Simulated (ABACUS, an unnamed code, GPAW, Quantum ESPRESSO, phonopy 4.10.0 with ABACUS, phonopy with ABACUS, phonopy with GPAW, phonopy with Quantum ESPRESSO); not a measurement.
# LiMgBr3 (Pm-3m): zone-centre modes from displaced atoms, part 2 of 3

Aim: the zone-centre modes of LiMgBr3 (Pm-3m) from the forces on displaced atoms, in more than one program.

Quantum ESPRESSO 7.5; DFT LDA, plane waves, GBRV ultrasoft pseudopotentials (first level; the others are named where they enter).

So far, highest optical zone-centre mode (no LO-TO term) (cm⁻¹): step 5 (from forces to phonons, Quantum ESPRESSO LDA (own cell)) 257.

The structure was built from a prototype and need not be the compound's stable phase.

**6. Relaxing the cell, ABACUS LDA**

A level has its own equilibrium cell, which is sought here; levels that aren't relaxed below take the first one's cell. Plane waves with PseudoDojo NC potentials: the basis doesn't move with the atoms and converges with the cutoff.

This step: DFT LDA, scalar-relativistic, plane waves, PseudoDojo norm-conserving pseudopotentials (ABACUS 3.10.1).

relax.py

```python
import os
import numpy as np
from ase.io import read, write
import re
import subprocess
from ase.calculators.calculator import Calculator, all_changes
from ase.data import atomic_masses, atomic_numbers
from ase.units import Bohr, GPa
from ase.constraints import FixSymmetry
from ase.optimize import BFGS
from ase.filters import FrechetCellFilter

INPUT = """INPUT_PARAMETERS
calculation scf
basis_type pw
dft_functional lda
ecutwfc 88.0
pseudo_dir ../pseudo
smearing_method gauss
smearing_sigma 0.002
scf_thr 1e-10
scf_nmax 200
mixing_type broyden
mixing_beta 0.5
symmetry 1
cal_force 1
cal_stress 1
"""
KPT = "K_POINTS\n0\nGamma\n4 4 4 0 0 0\n"


class Abacus(Calculator):
    implemented_properties = ['energy', 'free_energy', 'forces', 'stress']

    def calculate(self, atoms=None, properties=None, system_changes=all_changes):
        super().calculate(atoms, properties, system_changes)
        a, d = self.atoms, self.directory
        elements = list(dict.fromkeys(a.symbols))
        stru = 'ATOMIC_SPECIES\n' + ''.join(f'{e} {atomic_masses[atomic_numbers[e]]:.4f} {e}.upf\n' for e in elements)
        stru += f'\nLATTICE_CONSTANT\n{1 / Bohr:.10f}\n\nLATTICE_VECTORS\n' + ''.join('%.10f %.10f %.10f\n' % tuple(v) for v in a.cell)
        stru += '\nATOMIC_POSITIONS\nDirect\n'
        for e in elements:
            x = a.get_scaled_positions(wrap=False)[a.symbols == e]
            stru += f'\n{e}\n0.0\n{len(x)}\n' + ''.join('%.10f %.10f %.10f 1 1 1\n' % tuple(v) for v in x)
        os.makedirs(d, exist_ok=True)
        for name, text in (('INPUT', INPUT), ('KPT', KPT), ('STRU', stru)):
            open(f'{d}/{name}', 'w').write(text)
        subprocess.run('abacus > abacus.out', shell=True, cwd=d, check=True)
        log = open(f'{d}/OUT.ABACUS/running_scf.log').read()
        if 'convergence has not been achieved' in log:
            raise RuntimeError('SCF not converged')
        rows = lambda head, n, k: np.array([l.split()[-3:] for l in log.split(head)[-1].split('\n') if len(l.split()) == k and re.search(r'\d\.\d', l)][:n], float)
        self.results['energy'] = self.results['free_energy'] = float(re.findall(r'!FINAL_ETOT_IS\s+(\S+)', log)[-1])
        self.results['forces'] = rows('TOTAL-FORCE (eV/Angstrom)', len(a), 4)
        if 'TOTAL-STRESS' in log:
            self.results['stress'] = -rows('TOTAL-STRESS (KBAR)', 3, 3).flat[[0, 4, 8, 5, 2, 1]] * 0.1 * GPa


def calculator(label):
    return Abacus(directory=label)

atoms = read('POSCAR')
atoms.set_constraint(FixSymmetry(atoms, symprec=1e-3))
atoms.calc = calculator('relax')
opt = BFGS(FrechetCellFilter(atoms), trajectory='relax.traj')
if not opt.run(fmax=0.002, steps=80):
    raise RuntimeError('relaxation not converged')
print('cell', atoms.cell.cellpar().round(4), 'volume per atom', round(atoms.get_volume() / len(atoms), 4))
```

POSCAR

```
Li Mg Br
 1.0000000000000000
     5.1385314999999991    0.0000000000000000    0.0000000000000000
     0.0000000000000000    5.1385314999999991    0.0000000000000000
     0.0000000000000000    0.0000000000000000    5.1385314999999991
 Li  Mg  Br 
   1   1   3
Direct
  0.0000000000000000  0.0000000000000000  0.0000000000000000
  0.5000000000000000  0.5000000000000000  0.5000000000000000
  0.5000000000000000  0.5000000000000000  0.0000000000000000
  0.5000000000000000  0.0000000000000000  0.5000000000000000
  0.0000000000000000  0.5000000000000000  0.5000000000000000
```

Command:

```bash
> OMP_NUM_THREADS=2 python relax.py
```

The log of the run:

```text
Info: Local MPI proc number: 1,OpenMP thread number: 2,Total thread number: 2,Local thread limit: 192
Info: Local MPI proc number: 1,OpenMP thread number: 2,Total thread number: 2,Local thread limit: 192
Info: Local MPI proc number: 1,OpenMP thread number: 2,Total thread number: 2,Local thread limit: 192
      [clock times left out]
Step          Energy          fmax
BFGS:    0    -3101.158031        0.003747
BFGS:    1    -3101.158032        0.003561
BFGS:    2    -3101.158060        0.000241
cell [ 5.1396  5.1396  5.1396 90.     90.     90.    ] volume per atom 27.1537
```

Hardly anything moved in the relaxation; the energy changed by under 0.2 meV an atom.

Numbers from this step:

| Property | Result |
| --- | --- |
| volume per atom | 27.15 Å³ |

Its volume is 0.1 % above that of the first level. The cutoff is raised for this step, since the stress converges more slowly than the forces and a low one would shrink the cell.

**7. Forces on displaced atoms, ABACUS LDA (own cell)**

forces.py

```python
import os
import numpy as np
from ase.io import read, write
import re
import subprocess
from ase.calculators.calculator import Calculator, all_changes
from ase.data import atomic_masses, atomic_numbers
from ase.units import Bohr, GPa
from glob import glob

INPUT = """INPUT_PARAMETERS
calculation scf
basis_type pw
dft_functional lda
ecutwfc 76.0
pseudo_dir ../pseudo
smearing_method gauss
smearing_sigma 0.002
scf_thr 1e-10
scf_nmax 200
mixing_type broyden
mixing_beta 0.5
symmetry 1
cal_force 1
cal_stress 0
"""
KPT = "K_POINTS\n0\nGamma\n4 4 4 0 0 0\n"


class Abacus(Calculator):
    implemented_properties = ['energy', 'free_energy', 'forces', 'stress']

    def calculate(self, atoms=None, properties=None, system_changes=all_changes):
        super().calculate(atoms, properties, system_changes)
        a, d = self.atoms, self.directory
        elements = list(dict.fromkeys(a.symbols))
        stru = 'ATOMIC_SPECIES\n' + ''.join(f'{e} {atomic_masses[atomic_numbers[e]]:.4f} {e}.upf\n' for e in elements)
        stru += f'\nLATTICE_CONSTANT\n{1 / Bohr:.10f}\n\nLATTICE_VECTORS\n' + ''.join('%.10f %.10f %.10f\n' % tuple(v) for v in a.cell)
        stru += '\nATOMIC_POSITIONS\nDirect\n'
        for e in elements:
            x = a.get_scaled_positions(wrap=False)[a.symbols == e]
            stru += f'\n{e}\n0.0\n{len(x)}\n' + ''.join('%.10f %.10f %.10f 1 1 1\n' % tuple(v) for v in x)
        os.makedirs(d, exist_ok=True)
        for name, text in (('INPUT', INPUT), ('KPT', KPT), ('STRU', stru)):
            open(f'{d}/{name}', 'w').write(text)
        subprocess.run('abacus > abacus.out', shell=True, cwd=d, check=True)
        log = open(f'{d}/OUT.ABACUS/running_scf.log').read()
        if 'convergence has not been achieved' in log:
            raise RuntimeError('SCF not converged')
        rows = lambda head, n, k: np.array([l.split()[-3:] for l in log.split(head)[-1].split('\n') if len(l.split()) == k and re.search(r'\d\.\d', l)][:n], float)
        self.results['energy'] = self.results['free_energy'] = float(re.findall(r'!FINAL_ETOT_IS\s+(\S+)', log)[-1])
        self.results['forces'] = rows('TOTAL-FORCE (eV/Angstrom)', len(a), 4)
        if 'TOTAL-STRESS' in log:
            self.results['stress'] = -rows('TOTAL-STRESS (KBAR)', 3, 3).flat[[0, 4, 8, 5, 2, 1]] * 0.1 * GPa


def calculator(label):
    return Abacus(directory=label)

forces = []
for name in sorted(glob('POSCAR-*')):
    atoms = read(name, format='vasp')
    atoms.calc = calculator(name.replace('POSCAR', 'disp'))
    forces.append(atoms.get_forces())
    print(name, 'energy', round(atoms.get_potential_energy(), 6), 'eV  largest force', round(float(abs(forces[-1]).max()), 5), 'eV/A', flush=True)
np.save('forces.npy', np.array(forces))
```

POSCAR

```
Li Mg Br
 1.0000000000000000
     5.1396411000000013    0.0000000000000000    0.0000000000000000
     0.0000000000000000    5.1396411000000013    0.0000000000000000
     0.0000000000000000    0.0000000000000000    5.1396411000000013
 Li  Mg  Br 
   1   1   3
Direct
  0.0000000000000000  0.0000000000000000  0.0000000000000000
  0.4999999999999999  0.4999999999999999  0.4999999999999999
  0.4999999999999999  0.4999999999999999  0.0000000000000000
  0.4999999999999999  0.0000000000000000  0.4999999999999999
  0.0000000000000000  0.4999999999999999  0.4999999999999999
```

displace.py

```python
import phonopy
from phonopy.interface.calculator import read_crystal_structure, write_supercells_with_displacements

cell, info = read_crystal_structure('POSCAR', interface_mode='vasp')
ph = phonopy.Phonopy(cell, supercell_matrix=[1, 1, 1], primitive_matrix='P')
ph.generate_displacements(distance=0.02)
write_supercells_with_displacements('vasp', ph.supercell, ph.supercells_with_displacements)
ph.save('phonopy_disp.yaml')
print(len(ph.supercells_with_displacements), 'displaced supercells of', len(ph.supercell), 'atoms')
```

Command:

```bash
> python displace.py
> OMP_NUM_THREADS=2 python forces.py
```

The log of the run:

```text
Info: Local MPI proc number: 1,OpenMP thread number: 2,Total thread number: 2,Local thread limit: 192
POSCAR-001 energy -3101.152037 eV  largest force 0.01554 eV/A
Info: Local MPI proc number: 1,OpenMP thread number: 2,Total thread number: 2,Local thread limit: 192
POSCAR-002 energy -3101.151094 eV  largest force 0.09461 eV/A
Info: Local MPI proc number: 1,OpenMP thread number: 2,Total thread number: 2,Local thread limit: 192
POSCAR-003 energy -3101.151122 eV  largest force 0.10617 eV/A
```

Numbers from this step:

```yaml
net_force_left_over_by_displaced_cell: 0, 0, 0 eV/Å
```

The largest force components lie between 0.016 and 0.11 eV/Å.

**8. From forces to phonons, ABACUS LDA (own cell)**

phonons.py

```python
import numpy as np
import phonopy

ph = phonopy.load('phonopy_disp.yaml', produce_fc=False, is_nac=False)
f = np.load('forces.npy')
ph.forces = f - f.mean(axis=1, keepdims=True)
ph.produce_force_constants()
ph.symmetrize_force_constants()
ph.run_qpoints([[0, 0, 0]])
print('THz', np.round(ph.qpoints.frequencies[0], 3))
ph.set_irreps([0, 0, 0], degeneracy_tolerance=0.05)
ph.show_irreps()
```

Command:

```bash
> python phonons.py
```

The log of the run:

```text
THz [-5.371 -5.371 -5.371 -0.531 -0.531 -0.531 -0.    -0.     0.     2.502
  2.502  2.502  7.718  7.718  7.718]

-------------------------------
  Irreducible representations
-------------------------------
q-point: [0. 0. 0.]
Point group: m-3m
Point group at q-point: m-3m

Original rotation matrices:

     1         2         3         4         5         6
 --------  --------  --------  --------  --------  --------
  1  0  0  -1  0  0   0 -1  0   0  1  0  -1  0  0   1  0  0
  0  1  0   0 -1  0   1  0  0  -1  0  0   0 -1  0   0  1  0
  0  0  1   0  0 -1   0  0  1   0  0 -1   0  0  1   0  0 -1

     7         8         9        10        11        12
 --------  --------  --------  --------  --------  --------
  0  1  0   0 -1  0   1  0  0  -1  0  0   0 -1  0   0  1  0
 -1  0  0   1  0  0   0 -1  0   0  1  0  -1  0  0   1  0  0
  0  0  1   0  0 -1   0  0 -1   0  0  1   0  0 -1   0  0  1

    13        14        15        16        17        18
 --------  --------  --------  --------  --------  --------
 -1  0  0   1  0  0   0  1  0   0 -1  0   0  0  1   0  0 -1
  0  1  0   0 -1  0   1  0  0  -1  0  0   1  0  0  -1  0  0
  0  0 -1   0  0  1   0  0 -1   0  0  1   0  1  0   0 -1  0

    19        20        21        22        23        24
 --------  --------  --------  --------  --------  --------
  0  0  1   0  0 -1   0  0  1   0  0 -1   0  0  1   0  0 -1
  0 -1  0   0  1  0  -1  0  0   1  0  0   0  1  0   0 -1  0
  1  0  0  -1  0  0   0 -1  0   0  1  0  -1  0  0   1  0  0

    25        26        27        28        29        30
 --------  --------  --------  --------  --------  --------
  0  0 -1   0  0  1   0  0 -1   0  0  1   0  0 -1   0  0  1
  1  0  0  -1  0  0   0 -1  0   0  1  0  -1  0  0   1  0  0
  0 -1  0   0  1  0  -1  0  0   1  0  0   0  1  0   0 -1  0

    31        32        33        34        35        36
 --------  --------  --------  --------  --------  --------
  0  0 -1   0  0  1   0  1  0   0 -1  0   1  0  0  -1  0  0
[...]
37        38        39        40        41        42
 --------  --------  --------  --------  --------  --------
[...]
43        44        45        46        47        48
 --------  --------  --------  --------  --------  --------
[...]
Transformation matrix:

 1.000  0.000  0.000
 0.000  1.000  0.000
 0.000  0.000  1.000

Rotation matrices after transformation matrix:

     E         i        C4        S4       C4^2       sgh
 --------  --------  --------  --------  --------  --------
[...]
C4        S4       C4^2       sgh       C2        sgd
 --------  --------  --------  --------  --------  --------
[...]
C4^2       sgh       C2        sgd       C3        S6
 --------  --------  --------  --------  --------  --------
[...]
C2        sgd       C3        S6        C4        S4
 --------  --------  --------  --------  --------  --------
[...]
C3        S6        C2        sgd       C3        S6
 --------  --------  --------  --------  --------  --------
[...]
C4        S4        C3        S6        C4        S4
 --------  --------  --------  --------  --------  --------
[...]
0  1  0   0 -1  0   0  0  1   0  0 -1   0  0  1   0  0 -1
  1  0  0  -1  0  0   1  0  0  -1  0  0   0 -1  0   0  1  0

    C3        S6        C2        sgd       C3        S6
 --------  --------  --------  --------  --------  --------
  0 -1  0   0  1  0  -1  0  0   1  0  0   0 -1  0   0  1  0
  0  0  1   0  0 -1   0  0  1   0  0 -1   0  0 -1   0  0  1
 -1  0  0   1  0  0   0  1  0   0 -1  0   1  0  0  -1  0  0

    C2        sgd       C3        S6        C4        S4
 --------  --------  --------  --------  --------  --------
 -1  0  0   1  0  0   0  1  0   0 -1  0   1  0  0  -1  0  0
  0  0 -1   0  0  1   0  0 -1   0  0  1   0  0 -1   0  0  1
  0 -1  0   0  1  0  -1  0  0   1  0  0   0  1  0   0 -1  0

Character table:

  1 (  -5.371): T1u
    ( 3,   0.0) ( 3, 180.0) ( 1,   0.0) ( 1, 180.0) ( 1, 180.0) ( 1,   0.0)
    ( 1,   0.0) ( 1, 180.0) ( 1, 180.0) ( 1,   0.0) ( 1, 180.0) ( 1,   0.0)
    ( 1, 180.0) ( 1,   0.0) ( 1, 180.0) ( 1,   0.0) ( 0,   0.0) ( 0,   0.0)
    ( 1, 180.0) ( 1,   0.0) ( 0,   0.0) ( 0,   0.0) ( 1,   0.0) ( 1, 180.0)
    ( 0,   0.0) ( 0,   0.0) ( 1, 180.0) ( 1,   0.0) ( 0,   0.0) ( 0,   0.0)
    ( 1,   0.0) ( 1, 180.0) ( 0,   0.0) ( 0,   0.0) ( 1,   0.0) ( 1, 180.0)
    ( 0,   0.0) ( 0,   0.0) ( 1, 180.0) ( 1,   0.0) ( 0,   0.0) ( 0,   0.0)
    ( 1, 180.0) ( 1,   0.0) ( 0,   0.0) ( 0,   0.0) ( 1,   0.0) ( 1, 180.0)

  4 (  -0.531): T2u
    ( 3,   0.0) ( 3, 180.0) ( 1, 180.0) ( 1,   0.0) ( 1, 180.0) ( 1,   0.0)
    ( 1, 180.0) ( 1,   0.0) ( 1, 180.0) ( 1,   0.0) ( 1,   0.0) ( 1, 180.0)
    ( 1, 180.0) ( 1,   0.0) ( 1,   0.0) ( 1, 180.0) ( 0,   0.0) ( 0,   0.0)
    ( 1,   0.0) ( 1, 180.0) ( 0,   0.0) ( 0,   0.0) ( 1, 180.0) ( 1,   0.0)
    ( 0,   0.0) ( 0,   0.0) ( 1,   0.0) ( 1, 180.0) ( 0,   0.0) ( 0,   0.0)
    ( 1, 180.0) ( 1,   0.0) ( 0,   0.0) ( 0,   0.0) ( 1, 180.0) ( 1,   0.0)
    ( 0,   0.0) ( 0,   0.0) ( 1,   0.0) ( 1, 180.0) ( 0,   0.0) ( 0,   0.0)
    ( 1,   0.0) ( 1, 180.0) ( 0,   0.0) ( 0,   0.0) ( 1, 180.0) ( 1,   0.0)

  7 (  -0.000): T1u
[...]
10 (   2.502): T1u
[...]
13 (   7.718): T1u
    ( 3,   0.0) ( 3, 180.0) ( 1,   0.0) ( 1, 180.0) ( 1, 180.0) ( 1,   0.0)
    ( 1,   0.0) ( 1, 180.0) ( 1, 180.0) ( 1,   0.0) ( 1, 180.0) ( 1,   0.0)
    ( 1, 180.0) ( 1,   0.0) ( 1, 180.0) ( 1,   0.0) ( 0,   0.0) ( 0,   0.0)
    ( 1, 180.0) ( 1,   0.0) ( 0,   0.0) ( 0,   0.0) ( 1,   0.0) ( 1, 180.0)
    ( 0,   0.0) ( 0,   0.0) ( 1, 180.0) ( 1,   0.0) ( 0,   0.0) ( 0,   0.0)
    ( 1,   0.0) ( 1, 180.0) ( 0,   0.0) ( 0,   0.0) ( 1,   0.0) ( 1, 180.0)
    ( 0,   0.0) ( 0,   0.0) ( 1, 180.0) ( 1,   0.0) ( 0,   0.0) ( 0,   0.0)
    ( 1, 180.0) ( 1,   0.0) ( 0,   0.0) ( 0,   0.0) ( 1,   0.0) ( 1, 180.0)
```

Worked out from the results:

```
highest optical zone-centre mode (no LO-TO term) : 257.4 cm⁻¹
```

No LO-TO term; unit eigenvectors of the mass-weighted matrix. The modes at Γ (shares of kinetic energy by element, %) (negative means imaginary):

```
mode  frequency (cm⁻¹)  symmetry  Li %  Mg %  Br %
   1            -179.2       T1u    95     0     5
   2            -179.2       T1u    95     0     5
   3            -179.2       T1u    95     0     5
   4             -17.7       T2u     0     0   100
   5             -17.7       T2u     0     0   100
   6             -17.7       T2u     0     0   100
   7               0.0       T1u     3     9    88
   8               0.0       T1u     3     9    88
   9               0.0       T1u     3     9    88
  10              83.5       T1u     2    27    71
  11              83.5       T1u     2    27    71
  12              83.5       T1u     2    27    71
  13             257.4       T1u     0    64    36
  14             257.4       T1u     0    64    36
  15             257.4       T1u     0    64    36
```

The highest optical mode goes from 256.8 cm⁻¹ in the first level to 257.4 cm⁻¹, in a cell 0.1 % larger.

**9. Side by side: Quantum ESPRESSO LDA GBRV ultrasoft 45 (own cell) and ABACUS LDA PseudoDojo 76 (own cell)**

Modes are matched by rank at each shared wavevector, so modes of unlike symmetry can be paired where their order differs.

Worked out from the results:

| Quantity | Value |
| --- | --- |
| root-mean-square difference | 0.56 cm⁻¹ |
| largest difference | 0.89 cm⁻¹ |

Mode numbers are those of the first run; the acoustic modes at Γ are left out. Frequencies side by side, by row:

```
q (reciprocal lattice)  mode  Quantum ESPRESSO LDA GBRV ultrasoft 45 (own cell) (cm⁻¹)  ABACUS LDA PseudoDojo 76 (own cell) (cm⁻¹)
                 0 0 0     1                                                    -179.2                                      -179.2
                 0 0 0     2                                                    -179.2                                      -179.2
                 0 0 0     3                                                    -179.2                                      -179.2
                 0 0 0     4                                                    -17.49                                      -17.71
                 0 0 0     5                                                    -17.49                                      -17.71
                 0 0 0     6                                                    -17.49                                      -17.71
                 0 0 0    10                                                     82.58                                       83.47
                 0 0 0    11                                                     82.58                                       83.47
                 0 0 0    12                                                     82.58                                       83.47
                 0 0 0    13                                                     256.8                                       257.4
                 0 0 0    14                                                     256.8                                       257.4
                 0 0 0    15                                                     256.8                                       257.4
```

The largest difference on the solved modes is 0.89 cm⁻¹, 0.35 % of the first level's highest frequency.

**10. Forces on displaced atoms, GPAW LDA dzp**

Atomic orbitals (dzp) on a grid make a smaller and less complete basis than plane waves.

This step: DFT LDA, scalar-relativistic, numerical atomic orbitals (dzp), GPAW PAW setups (GPAW 26.7.0).

forces.py

```python
import os
import numpy as np
from ase.io import read, write
from gpaw import GPAW, FermiDirac
from glob import glob
from ase.parallel import parprint, world

def calculator(label):
    return GPAW(mode='lcao', basis='dzp', h=0.14, xc='LDA', kpts={'size': (4, 4, 4), 'gamma': True},
                occupations=FermiDirac(0.01), convergence={'density': 1e-7}, maxiter=200, txt=label + '.txt')

forces = []
for name in sorted(glob('POSCAR-*')):
    atoms = read(name, format='vasp')
    atoms.calc = calculator(name.replace('POSCAR', 'disp'))
    forces.append(atoms.get_forces())
    parprint(name, 'energy', round(atoms.get_potential_energy(), 6), 'eV  largest force', round(float(abs(forces[-1]).max()), 5), 'eV/A', flush=True)
if world.rank == 0:
    np.save('forces.npy', np.array(forces))
```

POSCAR

```
Li Mg Br
 1.0000000000000000
     5.1385314999999991    0.0000000000000000    0.0000000000000000
     0.0000000000000000    5.1385314999999991    0.0000000000000000
     0.0000000000000000    0.0000000000000000    5.1385314999999991
 Li  Mg  Br 
   1   1   3
Direct
  0.0000000000000000  0.0000000000000000  0.0000000000000000
  0.5000000000000000  0.5000000000000000  0.5000000000000000
  0.5000000000000000  0.5000000000000000  0.0000000000000000
  0.5000000000000000  0.0000000000000000  0.5000000000000000
  0.0000000000000000  0.5000000000000000  0.5000000000000000
```

displace.py is that of step 7.

Command:

```bash
> python displace.py
> mpirun -n 2 gpaw python forces.py
```

The log of the run:

```text
POSCAR-001 energy -15.429028 eV  largest force 0.01333 eV/A
POSCAR-002 energy -15.427988 eV  largest force 0.11826 eV/A
POSCAR-003 energy -15.427917 eV  largest force 0.12803 eV/A
```

Worked out from the results:

```
net force left over, by displaced cell : 1.90e-4, 0.00314, 0.00518 eV/Å
```

The largest force components lie between 0.013 and 0.13 eV/Å.

(Part 2 of 3 ends here.)

[Host names and launcher messages were left out of these logs when they were recorded.]

[Logs are printed without paths, hosts, clocks, repeated set-up lines and the standing remarks that a program may print on its own settings, such as how far it seeks lower states.]

[Hosts, paths, dates, database ids (printed as entryN), source tags and the programs' standing remarks are cut or masked in the printed files.]
